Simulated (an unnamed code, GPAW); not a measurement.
# Alpha-Al2Se3 ferroelectric layer monolayer: converging a work function, part 3 of 3

Aim: the settings at which the work function of alpha-Al2Se3 ferroelectric layer monolayer stops moving. Where a layer proves gapped, the work function hangs on where the smearing puts the Fermi level, and the band edges take its place.

GPAW 26.7.0 and the unnamed code; unnamed-code plane waves; layer without images along its normal, relaxation of atoms and in-plane cell (the session's first sound run).

So far, upper work function (eV): 5.62 in steps 3, 6 and 9.

## Step 10: Scheme Methfessel-Paxton of order 0 (Gaussian), smearing 0.2

Level of this step: GPAW, PAW setups; slab in vacuum (GPAW).

Smearing changes the occupations near the Fermi level, and with them the level itself. Smearing helps the SCF of a metal converge, but it blurs occupations at band edges near the Fermi level.

Input file run.py:

```python
import json
import numpy as np
from ase import Atoms
from gpaw import GPAW, PW

slab = Atoms(
    ['Se', 'Al', 'Se', 'Al', 'Se'],
    positions=[
        [0.00000, -0.00000, 7.00000],
        [-0.00000, 2.18704, 8.13288],
        [-0.00000, 2.18704, 10.46111],
        [1.89404, 1.09352, 12.04411],
        [0.00000, -0.00000, 13.26585]],
    cell=[[3.78807, -0.0, -0.0], [-1.89404, 3.28057, -0.0], [-0.0, -0.0, 20.2659]],
    pbc=[True, True, False])

slab.calc = GPAW(mode=PW(400), xc='PBE', kpts={'size': (9, 9, 1), 'gamma': True},
                 occupations={'name': 'methfessel-paxton', 'width': 0.2}, nbands='140%',
                 convergence={'density': 1e-05}, maxiter=200,
                 poissonsolver={'dipolelayer': 'xy'},
                 symmetry={'tolerance': 1e-3}, txt='slab.txt')
result = {}
energy = slab.get_potential_energy()
fermi = slab.calc.get_fermi_level()
v = slab.calc.get_electrostatic_potential().mean((0, 1)) - fermi
n = slab.calc.get_pseudo_density().mean((0, 1))
L = slab.cell[2, 2]
z = np.arange(len(v)) * L / len(v)
low, high = slab.positions[:, 2].min(), slab.positions[:, 2].max()
below, above = np.interp([low - 4.8, high + 4.8], z, v)
slopes = [np.interp(x, z, np.gradient(v, z)) for x in (low - 4.8, high + 4.8)]
eps = np.array([[slab.calc.get_eigenvalues(k, s) for k in range(len(slab.calc.get_ibz_k_points()))]
                for s in range(slab.calc.get_number_of_spins())]) - fermi
top, bottom = eps[eps < 0].max(), eps[eps > 0].min()
dipole = slab.get_dipole_moment()[2]
print(f'energy {energy:.4f} eV, Fermi level {fermi:.4f} eV, dipole {dipole:.5f} e A')
print(f'potential 4.8 A off the faces, from the Fermi level: lower {below:.4f} eV, upper {above:.4f} eV')
print(f'slope of the potential there: lower {slopes[0]:.5f}, upper {slopes[1]:.5f} eV/A')
print(f'nearest levels on the mesh: {top:.4f} and {bottom:.4f} eV')
print('magnetic moment', round(slab.get_magnetic_moment(), 3))
result.update(energy=energy, fermi=fermi, dipole=dipole, below=below, above=above, slopes=slopes, edges=[top, bottom],
              z=z.tolist(), v=v.tolist(), n=n.tolist(), positions=slab.positions.tolist(),
              forces=slab.get_forces(apply_constraint=False).tolist(), moments=slab.get_magnetic_moments().tolist())
json.dump(result, open('result.json', 'w'))
```

Launch:

```bash
OMP_NUM_THREADS=1 OPENBLAS_NUM_THREADS=1 python run.py
```

Log:

```text
energy -22.0060 eV, Fermi level -0.0186 eV, dipole -0.11836 e A
potential 4.8 A off the faces, from the Fermi level: lower 3.8937 eV, upper 5.6206 eV
slope of the potential there: lower -0.00009, upper 0.00013 eV/A
nearest levels on the mesh: -0.8570 and 0.8584 eV
magnetic moment 0.0
```

Numbers from this step:

| Quantity | Value |
| --- | --- |
| levels nearest the Fermi level on the mesh | -0.8570, 0.8584 eV from the Fermi level |
| upper work function | 5.621 eV |
| lower work function | 3.894 eV |
| upper ionisation energy | 6.478 eV |

The electrostatic potential energy of an electron (without an applied field's), less the Fermi level, planar mean oscillates, so the rows of the table below give means over windows of 0.5 Å about each position, cut where the curve ends. Its maxima inside the range that stand out by 2 % of the span (Å: eV): 7.71: -9.03, 9.39: 1.50, 11.29: -2.95, 12.56: -6.29, 18.47: 5.62. Its minima: 7.07: -17.0, 8.02: -9.90, 10.45: -14.6, 12.03: -8.32, 13.19: -14.9.

The electrostatic potential energy of an electron (without an applied field's), less the Fermi level, planar mean by z; means over each step:

z (Å), electrostatic potential energy of an electron (without an applied field's), less the Fermi level, planar mean (eV) and a bar from the least value:
```
      0.0        4.4 ############################
      0.5        3.9 ############################
      1.0        3.9 ############################
      1.5        3.9 ############################
      2.0        3.9 ############################
      2.5        3.9 ############################
      3.0        3.9 ############################
      3.5        3.9 ############################
      4.0        3.9 ############################
      4.5        3.9 ############################
      5.0        3.8 ###########################
      5.5        3.3 ###########################
      6.0        1.4 ########################
      6.5       -5.7 ##############
      7.0      -15.6 
      7.5      -10.8 #######
      8.0       -9.5 #########
      8.5       -6.0 ##############
      9.0       -0.3 ######################
      9.5        0.9 #######################
     10.0       -5.3 ###############
     10.5      -13.0 ####
     11.0       -5.5 ##############
     11.5       -4.2 ################
     12.0       -7.7 ###########
     12.5       -6.8 ############
     13.0      -11.6 ######
     13.5      -10.2 ########
     14.0        0.4 #######################
     14.5        4.4 ############################
     15.0        5.3 ##############################
     15.5        5.6 ##############################
     16.0        5.6 ##############################
     16.5        5.6 ##############################
     17.0        5.6 ##############################
     17.5        5.6 ##############################
     18.0        5.6 ##############################
     18.5        5.6 ##############################
     19.0        5.6 ##############################
     19.5        5.6 ##############################
     20.0        5.4 ##############################
```

The highest filled level lies 0.857 eV under the Fermi level, so the ionisation energy from the upper face is 5.621 + 0.857 = 6.478 eV, against 6.478 eV in the base run.

## Step 11: Result by level

Results by setting:

```csv
no.,run,upper ionisation energy (eV)
1,pw,6.478
2,cutoff 700,6.476
3,k mesh 14×14,6.481
4,"scheme Methfessel-Paxton of order 0 (Gaussian), smearing 0.2",6.478
```

## Step 12: Without the dipole layer

The dipole layer is taken out and the cell repeats along the normal.

run.py, as its differences from that of step 10:

```diff
@@ -14,8 +14,7 @@
     cell=[[3.78807, -0.0, -0.0], [-1.89404, 3.28057, -0.0], [-0.0, -0.0, 20.2659]],
-    pbc=[True, True, False])
+    pbc=[True, True, True])
 
 slab.calc = GPAW(mode=PW(400), xc='PBE', kpts={'size': (9, 9, 1), 'gamma': True},
-                 occupations={'name': 'methfessel-paxton', 'width': 0.2}, nbands='140%',
+                 occupations={'name': 'fermi-dirac', 'width': 0.05}, nbands='140%',
                  convergence={'density': 1e-05}, maxiter=200,
-                 poissonsolver={'dipolelayer': 'xy'},
                  symmetry={'tolerance': 1e-3}, txt='slab.txt')
```

Log:

```text
energy -22.0144 eV, Fermi level -0.0154 eV, dipole -0.19550 e A
potential 4.8 A off the faces, from the Fermi level: lower 4.4460 eV, upper 5.0647 eV
slope of the potential there: lower -0.14071, upper -0.14049 eV/A
nearest levels on the mesh: -0.8856 and 0.8764 eV
magnetic moment 0.0
```

The run finished. A setting was moved off its sound value on purpose, so it serves as a test and not as the result.

The fault put into the input: no dipole layer on a slab with a dipole, so the vacuum potential tilts and no work function is defined (dipole = false and pbc_z = true).

Side by side:

```csv
quantity,this run,sound run,difference
dipole along the normal (e·Å),-0.19550,-0.11836,-0.0771
```

One result that differs is the dipole along the normal, -0.195 e·Å against -0.118 e·Å.

## Step 13: Side by side

Results are gathered.

This step: comparison of work functions, dipole (GPAW 26.7.0).

Ladder, by row:

```csv
step,code,"work function, upper (eV)","work function, lower (eV)",dipole (e Å)
pw,GPAW,5.616,3.889,-0.1184
ecut200,GPAW,5.623,3.889,-0.1188
ecut300,GPAW,5.617,3.888,-0.1184
ecut700,GPAW,5.615,3.889,-0.1183
k3,GPAW,5.55,3.848,-0.1166
k5,GPAW,5.603,3.879,-0.1182
k14,GPAW,5.616,3.889,-0.1184
smear,GPAW,5.621,3.894,-0.1184
nodip,GPAW,-,-,-0.1955
```

## Step 14: A changed run

One more run, with changed settings.

This step: GPAW, PAW setups; slab in vacuum (GPAW 26.7.0).

run.py, as its differences from that of step 12:

```diff
@@ -14,7 +14,8 @@
     cell=[[3.78807, -0.0, -0.0], [-1.89404, 3.28057, -0.0], [-0.0, -0.0, 20.2659]],
-    pbc=[True, True, True])
+    pbc=[True, True, False])
 
-slab.calc = GPAW(mode=PW(400), xc='PBE', kpts={'size': (9, 9, 1), 'gamma': True},
+slab.calc = GPAW(mode=PW(400), xc='PBE', kpts={'size': (1, 1, 1), 'gamma': True},
                  occupations={'name': 'fermi-dirac', 'width': 0.05}, nbands='140%',
-                 convergence={'density': 1e-05}, maxiter=200,
+                 convergence={'density': 1e-05}, maxiter=75,
+                 poissonsolver={'dipolelayer': 'xy'},
                  symmetry={'tolerance': 1e-3}, txt='slab.txt')
```

Log:

```text
energy -3.5914 eV, Fermi level 0.1695 eV, dipole -0.07112 e A
potential 4.8 A off the faces, from the Fermi level: lower 4.3511 eV, upper 5.3900 eV
slope of the potential there: lower -0.00033, upper 0.00028 eV/A
nearest levels on the mesh: -1.0624 and 1.0289 eV
magnetic moment 0.0
```

The run finished. A setting was moved off its sound value on purpose, so it serves as a test and not as the result.

The fault put into the input: one k-point (kpts = [1, 1]).

Side by side:

```csv
quantity,this run,sound run,difference
dipole along the normal (e·Å),-0.071119,-0.11836,0.0472
upper work function (eV),5.3900,5.6164,-0.226
lower work function (eV),4.3511,3.8894,0.462
upper ionisation energy (eV),6.4524,6.4777,-0.0252
```

The two runs differ clearly in the dipole along the normal: -0.0711 e·Å against -0.118 e·Å.

## Step 15: What came out

```json
{"work function, upper and lower face (Fermi level placed in the gap by the smearing)": "5.616 and 3.889 eV", "ionisation energy from the upper face (highest filled level on the mesh)": "6.48 eV", "electron affinity from the upper face (lowest empty Kohn-Sham level on the mesh)": "4.76 eV", "dipole along the normal": "-0.118 e Å"}
```

With plane waves and PBE the ionisation energy from the upper face is 6.48 eV and the Kohn-Sham electron affinity 4.76 eV. The two faces differ by 1.7 eV, the step that the slab's dipole makes (e p/(ε0 A) gives 1.7 eV), so the dipole layer is needed. The levels nearest the Fermi level on the mesh lie 1.72 eV apart, so the slab is gapped there: the smearing puts the Fermi level inside the gap, and from either face the ionisation energy is the work function plus 0.86 eV. Both are Kohn-Sham levels on the mesh, and semilocal gaps are too small, so the affinity tends to come out too large and the ionisation energy too small. Work functions of a gapped slab move with the place of the Fermi level in the gap; over the runs without a planted fault the highest filled level on the mesh lies 6.47 (k3) to 6.52 eV (k5) under the upper vacuum level. The layer's cell and atoms come from the relaxation; spin-orbit coupling and temperature are left out.

[Logs are printed without paths, hosts, clocks, repeated set-up lines and the standing remarks that a program may print on its own settings, such as how far it seeks lower states.]

[Hosts, paths, dates, database ids (printed as entryN), source tags and the programs' standing remarks are cut or masked in the printed files.]
